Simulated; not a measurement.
**ZnSe wire along [110], 24 atoms a period, H-terminated: bands by functional**

Aim: is the ZnSe wire along [110], 24 atoms a period, H-terminated a metal or a semiconductor?

Program: an electronic-structure code. Level of theory: DFT PBE, plane waves, PAW; relaxation of a wire's period; PAW set soft_1, in the first sound run; inputs show where later runs differ. Results are calculated unless marked as measured.

## Step 1: The structure

The cell holds 40 atoms: 16 H, 12 Zn and 12 Se. Cell: a = 21.528 Å, b = 19.527 Å, c = 4.059 Å, α = 90.0°, β = 90.0°, γ = 90.0°. Vacuum lies along a and b. The structure's axis is c.

## Step 2: The relaxed wire

Band widths follow the bond lengths, so the wire is relaxed first. The atoms and the third cell vector are free; the box across stays fixed as vacuum. A Fermi-Dirac smearing is set since the result may be a metal. The pressure printed is a third of the stress's trace over the whole box, vacuum included; only the stress along the axis is relaxed.

input.yaml

```yaml
crystal:
  lattice:
    - [21.528, 0.0, 0.0]
    - [0.0, 19.527, 0.0]
    - [0.0, 0.0, 4.058792924]
  atoms:
    - { symbol: H, position: [0.157933854, 0.381973315, 0.0] }
    - { symbol: Zn, position: [0.200307201, 0.448038998, 0.0] }
    - { symbol: Se, position: [0.40027933, 0.344111285, 0.0] }
    - { symbol: H, position: [0.424563359, 0.174117888, 0.0] }
    - { symbol: Zn, position: [0.466936707, 0.240183571, 0.0] }
    - { symbol: Zn, position: [0.466936707, 0.448038998, 0.0] }
    - { symbol: Se, position: [0.666908836, 0.344111285, 0.0] }
    - { symbol: H, position: [0.708745812, 0.278881876, 0.0] }
    - { symbol: Zn, position: [0.733566213, 0.448038998, 0.0] }
    - { symbol: H, position: [0.225127602, 0.655894425, 0.186178948] }
    - { symbol: H, position: [0.77593956, 0.655894425, 0.317844399] }
    - { symbol: Se, position: [0.266964578, 0.655894425, 0.5] }
    - { symbol: Se, position: [0.266964578, 0.448038998, 0.5] }
    - { symbol: H, position: [0.291248606, 0.278045602, 0.5] }
    - { symbol: H, position: [0.291248606, 0.825887822, 0.5] }
    - { symbol: Zn, position: [0.333621954, 0.344111285, 0.5] }
    - { symbol: Zn, position: [0.333621954, 0.551966712, 0.5] }
    - { symbol: Zn, position: [0.333621954, 0.759822139, 0.5] }
    - { symbol: Se, position: [0.533594083, 0.240183571, 0.5] }
    - { symbol: Se, position: [0.533594083, 0.655894425, 0.5] }
    - { symbol: Se, position: [0.533594083, 0.448038998, 0.5] }
    - { symbol: H, position: [0.557878112, 0.825887822, 0.5] }
    - { symbol: H, position: [0.575431059, 0.174954163, 0.5] }
    - { symbol: Zn, position: [0.60025146, 0.344111285, 0.5] }
    - { symbol: Zn, position: [0.60025146, 0.551966712, 0.5] }
    - { symbol: Zn, position: [0.60025146, 0.759822139, 0.5] }
    - { symbol: Se, position: [0.800223589, 0.448038998, 0.5] }
    - { symbol: H, position: [0.842060565, 0.38280959, 0.5] }
    - { symbol: H, position: [0.842060565, 0.513268407, 0.5] }
    - { symbol: H, position: [0.77593956, 0.655894425, 0.682155601] }
    - { symbol: H, position: [0.225127602, 0.655894425, 0.813821052] }
    - { symbol: H, position: [0.157933854, 0.514104682, 0.0] }
    - { symbol: Se, position: [0.40027933, 0.551966712, 0.0] }
    - { symbol: Se, position: [0.40027933, 0.759822139, 0.0] }
    - { symbol: H, position: [0.442116306, 0.825051548, 0.0] }
    - { symbol: Zn, position: [0.466936707, 0.655894425, 0.0] }
    - { symbol: Se, position: [0.666908836, 0.551966712, 0.0] }
    - { symbol: Se, position: [0.666908836, 0.759822139, 0.0] }
    - { symbol: H, position: [0.708745812, 0.825051548, 0.0] }
    - { symbol: Zn, position: [0.733566213, 0.655894425, 0.0] }
kpoints:
  mp_grid: { grid: [1, 1, 20] }
scf:
  occupations: { method: fermi_dirac, width: 0.05 }
hamiltonian:
  xc: pbe
  pseudopotentials: { kind: paw, paw: { folder: soft_1 } }
relax:
  cell: { fix: [a, b, alpha, beta, gamma] }
  max_steps: 45
  f_tol: 0.03
```

Launch:

```sh
> dft run input.yaml --threads 4 --pin off --max-ram 16384MiB --backend cpu --events-out ev --progress --plain --runs-dir out
```

Numbers of over 12 decimals in the logs are rounded to 6 here.

The log of the run:

```text
Engine: dft, aarch64-unknown-linux-gnu
Pseudopotentials: kind: paw
Pseudopotential: H, paw, valence charge 1, recommended cutoff 420 eV (normal), soft_1/H.paw
Pseudopotential: Zn, paw, valence charge 12, recommended cutoff 420 eV (normal), soft_1/Zn.paw
Pseudopotential: Se, paw, valence charge 16, recommended cutoff 420 eV (normal), soft_1/Se.paw
Functional definition: PBE
  parameter kappa = 0.804
  parameter beta = 0.066725
  exchange = pbe_x(kappa = kappa, mu = beta*pi^2/3)
  correlation = pbe_c(beta = beta)
Crystal: 40 atoms, lattice volume = 1706.224 Å³
Basis set: ecut = 420 eV, 33391 PW (Γ), exchange–correlation on 288×270×60 points (8 copies of the dense FFT grid, shifted against one another)
Bands: 216, of which v1, the nominal top of the filled ones, is band 176 counted from 1 (175 counted from 0)
Symmetry: 2 space group operations
Space group: Pm (ITA 6), of the structure as read, at distance tolerance 1.2e-4 Å
k-points: 11 of 20
Non-local potential: H, projectors of the file, l = 0: 2, l = 1: 1
Non-local potential: Zn, projectors of the file, l = 0: 2, l = 1: 2, l = 2: 3, l = 3: 1
Non-local potential: Se, projectors of the file, l = 0: 2, l = 1: 2, l = 2: 3, l = 3: 1
PAW form: soft (Blöchl's): semilocal exchange-correlation on the pseudo side does not see the compensation charge
PAW one-centre angular grid: H, 110 points (default); XC on 64 Gauss nodes
PAW one-centre angular grid: Zn, 590 points (default); XC on 64 Gauss nodes
PAW one-centre angular grid: Se, 590 points (default); XC on 64 Gauss nodes
Initial density: superposition of atomic densities (neutral atoms: chi_scale 0, normalization atom)
Initial wavefunctions: pseudopotential atomic-orbital guess
Functional: x = pbe(κ = 0.804, μ = 0.219515), c = pbe(β = 0.066725)
SCF iter   1: F=—  HF=-105722.762885 eV  |F-HF|=—  |Δ(HF+E_count)|=         —  Δρ=3.46e-2  dr2=3.99e1  ethr=3.10e-3  ⟨swp⟩=6.9  Hψ=10519  notcnv=0  defer=212
preconditioner: auto → LDOS  [metal: Δε(μ)=0.092 eV  Ē_g=9.935 eV  σ=0.050 eV  W_gap=0.43  n_scr=284 (ndim 8)  ℏωp=13.7 eV  f_vac=0.558  D(μ)=1.25/eV (n_scr^D=4)  β→1.0]
SCF iter   2: F=—  HF=-105895.404416 eV  |F-HF|=—  |Δ(HF+E_count)|=    1.73e2  Δρ=2.85e-1  dr2=6.21e3  ethr=3.10e-3  ⟨swp⟩=17.5  Hψ=16364  notcnv=0  defer=370  recentre
SCF iter   3: F=—  HF=-105719.054538 eV  |F-HF|=—  |Δ(HF+E_count)|=    1.76e2  Δρ=2.68e-2  dr2=2.73e1  ethr=3.10e-3  ⟨swp⟩=11.2  Hψ=11844  notcnv=0  defer=272
SCF iter   4: F=—  HF=-105715.574048 eV  |F-HF|=—  |Δ(HF+E_count)|=    3.48e0  Δρ=1.79e-2  dr2=1.71e1  ethr=3.10e-3  ⟨swp⟩=2.7  Hψ=2928  notcnv=0  defer=347
SCF iter   5: F=—  HF=-105712.871650 eV  |F-HF|=—  |Δ(HF+E_count)|=    2.70e0  Δρ=1.23e-2  dr2=8.37e0  ethr=3.10e-3  ⟨swp⟩=3.8  Hψ=4051  notcnv=0  defer=354
SCF iter   6: F=—  HF=-105711.802058 eV  |F-HF|=—  |Δ(HF+E_count)|=    1.07e0  Δρ=7.70e-3  dr2=2.17e0  ethr=2.38e-3  ⟨swp⟩=4.8  Hψ=3148  notcnv=0  defer=327
SCF iter   7: F=—  HF=-105711.525374 eV  |F-HF|=—  |Δ(HF+E_count)|=   2.77e-1  Δρ=4.88e-3  dr2=7.10e-1  ethr=6.17e-4  ⟨swp⟩=5.5  Hψ=3347  notcnv=0  defer=319
SCF iter   8: F=—  HF=-105711.446497 eV  |F-HF|=—  |Δ(HF+E_count)|=   7.89e-2  Δρ=2.54e-3  dr2=4.03e-1  ethr=2.02e-4  ⟨swp⟩=4.5  Hψ=3151  notcnv=0  defer=311
SCF iter   9: F=—  HF=-105711.443981 eV  |F-HF|=—  |Δ(HF+E_count)|=   2.52e-3  Δρ=2.60e-3  dr2=3.46e-1  ethr=1.14e-4  ⟨swp⟩=3.8  Hψ=3811  notcnv=0  defer=313
SCF iter  10: F=—  HF=-105711.425503 eV  |F-HF|=—  |Δ(HF+E_count)|=   1.85e-2  Δρ=1.49e-3  dr2=1.31e-1  ethr=9.82e-5  ⟨swp⟩=2.3  Hψ=3063  notcnv=0  defer=311
SCF iter  11: F=—  HF=-105711.419088 eV  |F-HF|=—  |Δ(HF+E_count)|=   6.42e-3  Δρ=8.02e-4  dr2=3.47e-2  ethr=3.72e-5  ⟨swp⟩=2.1  Hψ=2203  notcnv=0  defer=311
SCF iter  12: F=—  HF=-105711.417482 eV  |F-HF|=—  |Δ(HF+E_count)|=   1.61e-3  Δρ=3.32e-4  dr2=5.48e-3  ethr=9.86e-6  ⟨swp⟩=2.3  Hψ=2526  notcnv=0  defer=307
SCF iter  13: F=—  HF=-105711.417323 eV  |F-HF|=—  |Δ(HF+E_count)|=   1.59e-4  Δρ=2.08e-4  dr2=2.12e-3  ethr=1.56e-6  ⟨swp⟩=2.1  Hψ=3217  notcnv=0  defer=307
SCF iter  14: F=—  HF=-105711.417255 eV  |F-HF|=—  |Δ(HF+E_count)|=   6.83e-5  Δρ=1.25e-4  dr2=5.34e-4  ethr=6.01e-7  ⟨swp⟩=2.1  Hψ=2986  notcnv=0  defer=307
SCF iter  15: F=—  HF=-105711.417226 eV  |F-HF|=—  |Δ(HF+E_count)|=   2.89e-5  Δρ=8.80e-5  dr2=2.34e-4  ethr=1.52e-7  ⟨swp⟩=2.0  Hψ=3172  notcnv=0  defer=307
SCF iter  16: F=—  HF=-105711.417218 eV  |F-HF|=—  |Δ(HF+E_count)|=   7.97e-6  Δρ=6.89e-5  dr2=1.50e-4  ethr=6.66e-8  ⟨swp⟩=2.0  Hψ=3216  notcnv=0  defer=307
SCF iter  17: F=—  HF=-105711.417209 eV  |F-HF|=—  |Δ(HF+E_count)|=   9.37e-6  Δρ=5.40e-5  dr2=9.21e-5  ethr=4.25e-8  ⟨swp⟩=2.0  Hψ=3171  notcnv=0  defer=307
SCF iter  18: F=—  HF=-105711.417494 eV  |F-HF|=—  |Δ(HF+E_count)|=   2.85e-4  Δρ=3.85e-5  dr2=4.27e-5  ethr=2.62e-8  ⟨swp⟩=2.0  Hψ=2922  notcnv=0  defer=307
SCF iter  19: F=—  HF=-105711.417493 eV  |F-HF|=—  |Δ(HF+E_count)|=   8.89e-7  Δρ=2.62e-5  dr2=2.24e-5  ethr=1.21e-8  ⟨swp⟩=2.1  Hψ=2915  notcnv=0  defer=307
SCF iter  20: F=—  HF=-105711.417492 eV  |F-HF|=—  |Δ(HF+E_count)|=   1.19e-6  Δρ=1.86e-5  dr2=1.27e-5  ethr=6.37e-9  ⟨swp⟩=2.0  Hψ=2943  notcnv=0  defer=307
SCF iter  21: F=—  HF=-105711.417491 eV  |F-HF|=—  |Δ(HF+E_count)|=   2.67e-7  Δρ=1.51e-5  dr2=5.99e-6  ethr=3.61e-9  ⟨swp⟩=2.1  Hψ=3211  notcnv=0  defer=307
SCF iter  22: F=—  HF=-105711.417492 eV  |F-HF|=—  |Δ(HF+E_count)|=   4.52e-7  Δρ=1.21e-5  dr2=2.96e-6  ethr=1.70e-9  ⟨swp⟩=2.1  Hψ=3281  notcnv=0  defer=307
SCF iter  23: F=—  HF=-105711.417492 eV  |F-HF|=—  |Δ(HF+E_count)|=   1.73e-8  Δρ=6.69e-6  dr2=9.20e-7  ethr=8.41e-10  ⟨swp⟩=2.1  Hψ=3219  notcnv=0  defer=307
SCF iter  24: F=—  HF=-105711.417492 eV  |F-HF|=—  |Δ(HF+E_count)|=   2.29e-7  Δρ=4.36e-6  dr2=4.77e-7  ethr=2.61e-10  ⟨swp⟩=2.1  Hψ=3161  notcnv=0  defer=307
SCF iter  25: F=—  HF=-105711.417492 eV  |F-HF|=—  |Δ(HF+E_count)|=   1.84e-7  Δρ=3.43e-6  dr2=2.79e-7  ethr=1.35e-10  ⟨swp⟩=2.0  Hψ=3156  notcnv=0  defer=307
SCF iter  26: F=—  HF=-105711.417492 eV  |F-HF|=—  |Δ(HF+E_count)|=   1.61e-7  Δρ=2.25e-6  dr2=1.22e-7  ethr=7.92e-11  ⟨swp⟩=2.1  Hψ=3197  notcnv=0  defer=307
SCF iter  27: F=-105711.417492 eV  HF=-105711.417492 eV  |F-HF|=5.22e-8  |Δ(HF+E_count)|=   6.47e-8  Δρ=1.51e-6  dr2=5.19e-8  ethr=2.84e-11  ⟨swp⟩=4.3  Hψ=6819  notcnv=0
SCF 1 converged in 27 iterations: F = -105711.417492 eV  dr2 = 5.19e-8
  greatest PAW one-centre occupation: 1.000 electrons in one spin orbital (limit 2), on the Se atom at site 11 (counted from 0), in its partial waves of l = 2
[...]
SCF iter  10: F=—  HF=-105714.358187 eV  |F-HF|=—  |Δ(HF+E_count)|=   8.62e-8  Δρ=5.66e-7  dr2=1.43e-8  ethr=1.22e-11  ⟨swp⟩=2.0  Hψ=3187  notcnv=0  defer=305
SCF iter  11: F=—  HF=-105714.358187 eV  |F-HF|=—  |Δ(HF+E_count)|=   1.55e-7  Δρ=3.59e-7  dr2=4.74e-9  ethr=4.08e-12  ⟨swp⟩=2.0  Hψ=3103  notcnv=0  defer=305
SCF iter  12: F=—  HF=-105714.358187 eV  |F-HF|=—  |Δ(HF+E_count)|=   2.02e-7  Δρ=2.25e-7  dr2=1.44e-9  ethr=1.35e-12  ⟨swp⟩=2.1  Hψ=3187  notcnv=0  defer=305
SCF iter  13: F=—  HF=-105714.358187 eV  |F-HF|=—  |Δ(HF+E_count)|=   1.45e-8  Δρ=1.46e-7  dr2=4.73e-10  ethr=1.00e-12  ⟨swp⟩=2.0  Hψ=2967  notcnv=0  defer=305
SCF iter  14: F=-105714.358187 eV  HF=-105714.358187 eV  |F-HF|=2.35e-8  |Δ(HF+E_count)|=   2.23e-9  Δρ=9.61e-8  dr2=1.87e-10  ethr=1.00e-12  ⟨swp⟩=4.0  Hψ=6999  notcnv=0
SCF 14 converged in 14 iterations: F = -105714.358187 eV  dr2 = 1.87e-10
relax step  14: F+E_penalty+E_count = -105714.35818700 eV  Δ(F+E_penalty+E_count) = -1.109e-2 eV  max|allowed force component| = 2.598e-2 eV/Å  Δτ_max = 0.0000 Å  P = -0.021 GPa  Ω = 1757.257 Å³  fix = [a, b, alpha, beta, gamma]  reactions: a -0.066, b +0.003 GPa; gamma -0.001 GPa/rad  stress off target by 3.29e-4 GPa on what of the cell is left free  SCF on the basis re-selected at this cell (its energy is not comparable with the rows above)  (14 SCF iters)
basis re-selected at this cell: Δ(F+E_penalty+E_count) = -1.109e-2 eV, ΔP = +0.002 GPa vs the last step (what re-selecting the basis moved, of the pressure what is left beyond the Pulay correction that the steps carried, after the strain that the cell walked since its last selection, with what the two solves' SCF thresholds leave and, on support functions, any second-order correction that the steps lacked; it is no m [...]
SCF converged after 14 iterations
Free energy (F): -105714.358187 eV
Harris-Foulkes:  -105714.358187 eV  (|F-HF|=2.35e-8)
Internal energy: -105714.299882 eV  (E = F + TS)
E sigma→0 (E₀):  -105714.329035 eV
Entropy (-TS):   -0.058305 eV (-1.458 meV/atom)
Fermi energy:    -0.839457 eV
--- Per-component energies (eV) ---
  E_band       = -7475.872652
  E_kinetic    = 3284.555570
  E_local      = -244932.027913  (includes V_loc(G=0)·N_el)
  E_nonlocal   = 5591.814411
  E_hartree    = 118869.455880
  E_xc         = -2087.999841
  E_vxc        = -1857.006682  (∫ρ·V_xc dr)
  E_paw        = -48338.328811  (= ΣΔE_a)
  E_vpaw       = -7302.099422  (= ΣTr[D̂ρ^β])
  E_aug_tail   = -0.022667  (compensation charges beyond the density's cutoff)
  E_ewald      = 61898.253489
  E_smearing   = -0.058305  (= −TS)
  E_closure    = 0.000000  (closes the sum)
  Σ components = -105714.358187   (vs F -105714.358187, Δ=0.00e0)
--- Forces (eV/Å), atoms counted from 1 ---
  atom   1  H      0.01900819     0.02598396     0.00000000
  atom   2  Zn    -0.02545787    -0.00467499     0.00000000
  atom   3  Se     0.00101407    -0.00288459     0.00000000
  atom   4  H     -0.00266245    -0.01314815     0.00000000
  atom   5  Zn    -0.00070431     0.01716836     0.00000000
  atom   6  Zn     0.00285530    -0.00227030     0.00000000
  atom   7  Se    -0.00029444    -0.00049302     0.00000000
  atom   8  H     -0.00288025     0.00270884     0.00000000
  atom   9  Zn     0.00195870    -0.00485288     0.00000000
  atom  10  H      0.00166147     0.00365477     0.00250633
  atom  11  H      0.00016402     0.00109905     0.02171942
  atom  12  Se    -0.01194605    -0.00520759     0.00000000
  atom  13  Se    -0.00061757    -0.00046526     0.00000000
  atom  14  H     -0.00094111    -0.00096466     0.00000000
  atom  15  H      0.00682973     0.00222734     0.00000000
  atom  16  Zn     0.00348111     0.00241442     0.00000000
  atom  17  Zn    -0.00074141    -0.00509243     0.00000000
  atom  18  Zn    -0.00019499    -0.00697355     0.00000000
  atom  19  Se    -0.00046842     0.00226362     0.00000000
  atom  20  Se     0.00373244     0.00606919     0.00000000
  atom  21  Se    -0.00186105     0.00161040     0.00000000
  atom  22  H      0.00011360    -0.00227990     0.00000000
  atom  23  H     -0.00182023     0.00075134     0.00000000
  atom  24  Zn    -0.00054055    -0.00158137     0.00000000
  atom  25  Zn     0.00210051     0.00147383     0.00000000
  atom  26  Zn    -0.00403648     0.00136424     0.00000000
  atom  27  Se     0.02459845    -0.02048625     0.00000000
  atom  28  H     -0.01660232     0.02030499     0.00000000
  atom  29  H     -0.00636878    -0.00274526     0.00000000
  atom  30  H      0.00016402     0.00109905    -0.02171942
  atom  31  H      0.00166147     0.00365477    -0.00250633
  atom  32  H      0.00111379    -0.02256329     0.00000000
  atom  33  Se     0.00246145    -0.00255208     0.00000000
  atom  34  Se     0.00043296     0.01691419     0.00000000
  atom  35  H     -0.00197599     0.00056635     0.00000000
  atom  36  Zn     0.00052870    -0.00371321     0.00000000
  atom  37  Se     0.00509669    -0.00712353     0.00000000
  atom  38  Se     0.00235219    -0.00157813     0.00000000
  atom  39  H     -0.00442233    -0.00268401     0.00000000
  atom  40  Zn     0.00320474     0.00300719     0.00000000
  max |Σ_I F_I| component: 3.01e-6 eV/Å
--- Stress (GPa, compression-positive) ---
       -0.066017       0.001339       0.000000
        0.001339       0.003493       0.000000
        0.000000       0.000000      -0.000329
  P = ⅓ Tr σ = -0.0210 GPa (-0.210 kbar)
--- Relaxed structure (13 steps of the walk, 13 accepted, 1 SCFs on fresh bases) ---
  F+E_penalty+E_count = -105714.35818700 eV   max|allowed force component| = 2.598e-2 eV/Å   (the final SCF, on the basis selected at the relaxed cell)
  cell:  # Å, volume = 1757.2567 Å³
    - [21.528, 0, 0.0]
    - [0, 19.527, 0.0]
    - [0.0, 0.0, 4.180190]
  atoms:
    - { symbol: H, position: [0.158850, 0.396131, 0] }
    - { symbol: Zn, position: [0.195172, 0.465072, 0] }
    - { symbol: Se, position: [0.393300, 0.341105, 0] }
    - { symbol: H, position: [0.424782, 0.151426, 0] }
    - { symbol: Zn, position: [0.438760, 0.228455, 0] }
    - { symbol: Zn, position: [0.459991, 0.439836, 0] }
    - { symbol: Se, position: [0.659994, 0.351057, 0] }
    - { symbol: H, position: [0.700035, 0.289250, 0] }
    - { symbol: Zn, position: [0.732970, 0.455085, 0] }
    - { symbol: H, position: [0.246120, 0.644208, 0.113929] }
    - { symbol: H, position: [0.783422, 0.650765, 0.391487] }
    - { symbol: Se, position: [0.271200, 0.652690, 0.5] }
    - { symbol: Se, position: [0.267582, 0.443634, 0.5] }
    - { symbol: H, position: [0.290525, 0.257352, 0.5] }
    - { symbol: H, position: [0.290661, 0.839015, 0.5] }
    - { symbol: Zn, position: [0.318100, 0.330441, 0.5] }
    - { symbol: Zn, position: [0.333300, 0.542198, 0.5] }
    - { symbol: Zn, position: [0.323739, 0.769069, 0.5] }
    - { symbol: Se, position: [0.520413, 0.244133, 0.5] }
    - { symbol: Se, position: [0.533136, 0.654533, 0.5] }
    - { symbol: Se, position: [0.530093, 0.447234, 0.5] }
    - { symbol: H, position: [0.560765, 0.838770, 0.5] }
    - { symbol: H, position: [0.564833, 0.186135, 0.5] }
    - { symbol: Zn, position: [0.587838, 0.341353, 0.5] }
    - { symbol: Zn, position: [0.596350, 0.549709, 0.5] }
    - { symbol: Zn, position: [0.589411, 0.766136, 0.5] }
    - { symbol: Se, position: [0.816262, 0.481518, 0.5] }
    - { symbol: H, position: [0.847900, 0.414321, 0.5] }
    - { symbol: H, position: [0.879958, 0.517156, 0.5] }
    - { symbol: H, position: [0.783422, 0.650765, 0.608513] }
    - { symbol: H, position: [0.246120, 0.644208, 0.886071] }
    - { symbol: H, position: [0.200481, 0.545475, 0] }
    - { symbol: Se, position: [0.400277, 0.547703, 0] }
    - { symbol: Se, position: [0.394036, 0.746882, 0] }
    - { symbol: H, position: [0.435302, 0.807618, 0] }
    - { symbol: Zn, position: [0.467633, 0.648084, 0] }
    - { symbol: Se, position: [0.664258, 0.553625, 0] }
    - { symbol: Se, position: [0.660775, 0.745418, 0] }
    - { symbol: H, position: [0.697699, 0.809422, 0] }
    - { symbol: Zn, position: [0.743004, 0.652404, 0] }
```

It took 52 min on 4 threads of Arm Neoverse V1, shared host; peak memory 7.3 GiB.

The steps of the relaxation:

| step | energy less that of the first step (eV) | largest force component (eV/Å) | pressure (GPa) | volume (Å³) |
| --- | --- | --- | --- | --- |
| 1 | 0.0000 | 1.4549 | 0.34 | 1706.22 |
| 2 | -1.6287 | 0.8279 | 0.21 | 1719.34 |
| 3 | -2.3407 | 0.3960 | 0.18 | 1730.35 |
| 4 | -2.6134 | 0.5013 | 0.01 | 1740.87 |
| 5 | -2.7009 | 0.6962 | -0.21 | 1753.29 |
| 6 | -2.8336 | 0.2232 | -0.01 | 1754.40 |
| 7 | -2.8820 | 0.2710 | 0.02 | 1758.17 |
| 8 | -2.8993 | 0.2030 | -0.04 | 1763.08 |
| 9 | -2.9166 | 0.1486 | -0.02 | 1761.80 |
| 10 | -2.9205 | 0.0688 | -0.02 | 1760.98 |
| 11 | -2.9252 | 0.0327 | -0.02 | 1759.40 |
| 12 | -2.9280 | 0.0484 | -0.03 | 1757.93 |
| 13 | -2.9296 | 0.0260 | -0.02 | 1757.26 |
| 14* | -2.9407 | 0.0260 | -0.02 | 1757.26 |

Relaxation steps marked * repeat the geometry before them on a plane-wave basis chosen anew for their cell, so energy and pressure can jump there.

The run keeps the 2 symmetry operations that it works with, so distortions that break them were not tested.

```
cell as run  before  after  change
      c (Å)   4.059  4.180  +3.0 %
```

The atoms that moved most (Å, along periodic axes as changes of fractional coordinates times the final cell, across vacuum about the mean position):

```csv
atom,dx,dy,dz,length
H32,0.916,0.613,0.000,1.102
H29,0.816,0.076,0.000,0.819
Se27,0.345,0.654,0.000,0.739
Zn5,-0.607,-0.229,0.000,0.648
H28,0.126,0.615,0.000,0.628
H31,0.452,-0.228,0.302,0.590
H10,0.452,-0.228,-0.302,0.590
H4,0.005,-0.443,0.000,0.443
```

Final coordinates:

```cif
data_structure
_symmetry_space_group_name_H-M 'P 1'
_symmetry_Int_Tables_number 1
_cell_length_a 21.5280
_cell_length_b 19.5270
_cell_length_c 4.1802
_cell_angle_alpha 90.000
_cell_angle_beta 90.000
_cell_angle_gamma 90.000
_cell_volume 1757.26
loop_
_atom_site_label
_atom_site_type_symbol
_atom_site_fract_x
_atom_site_fract_y
_atom_site_fract_z
_atom_site_occupancy
H1 H 0.15885 0.39613 0.00000 1
Zn2 Zn 0.19517 0.46507 0.00000 1
Se3 Se 0.39330 0.34110 0.00000 1
H4 H 0.42478 0.15143 0.00000 1
Zn5 Zn 0.43876 0.22846 0.00000 1
Zn6 Zn 0.45999 0.43984 0.00000 1
Se7 Se 0.65999 0.35106 0.00000 1
H8 H 0.70004 0.28925 0.00000 1
Zn9 Zn 0.73297 0.45509 0.00000 1
H10 H 0.24612 0.64421 0.11393 1
H11 H 0.78342 0.65077 0.39149 1
Se12 Se 0.27120 0.65269 0.50000 1
Se13 Se 0.26758 0.44363 0.50000 1
H14 H 0.29052 0.25735 0.50000 1
H15 H 0.29066 0.83901 0.50000 1
Zn16 Zn 0.31810 0.33044 0.50000 1
Zn17 Zn 0.33330 0.54220 0.50000 1
Zn18 Zn 0.32374 0.76907 0.50000 1
Se19 Se 0.52041 0.24413 0.50000 1
Se20 Se 0.53314 0.65453 0.50000 1
Se21 Se 0.53009 0.44723 0.50000 1
H22 H 0.56077 0.83877 0.50000 1
H23 H 0.56483 0.18614 0.50000 1
Zn24 Zn 0.58784 0.34135 0.50000 1
Zn25 Zn 0.59635 0.54971 0.50000 1
Zn26 Zn 0.58941 0.76614 0.50000 1
Se27 Se 0.81626 0.48152 0.50000 1
H28 H 0.84790 0.41432 0.50000 1
H29 H 0.87996 0.51716 0.50000 1
H30 H 0.78342 0.65077 0.60851 1
H31 H 0.24612 0.64421 0.88607 1
H32 H 0.20048 0.54547 0.00000 1
Se33 Se 0.40028 0.54770 0.00000 1
Se34 Se 0.39404 0.74688 0.00000 1
H35 H 0.43530 0.80762 0.00000 1
Zn36 Zn 0.46763 0.64808 0.00000 1
Se37 Se 0.66426 0.55363 0.00000 1
Se38 Se 0.66077 0.74542 0.00000 1
H39 H 0.69770 0.80942 0.00000 1
Zn40 Zn 0.74300 0.65240 0.00000 1
```

This step gave:

```
energy at zero smearing    : -105714.3290 eV
cell length along the wire : 4.180 Å
```

The cell's length comes to 4.180 Å with spin left out.

(Part 1 of 2 ends here.)

[Logs are printed without paths, hosts, clocks, repeated set-up lines and the standing remarks that a program may print on its own settings, such as how far it seeks lower states.]

[Hosts, paths, dates, database ids (printed as entryN), source tags and the programs' standing remarks are cut or masked in the printed files.]
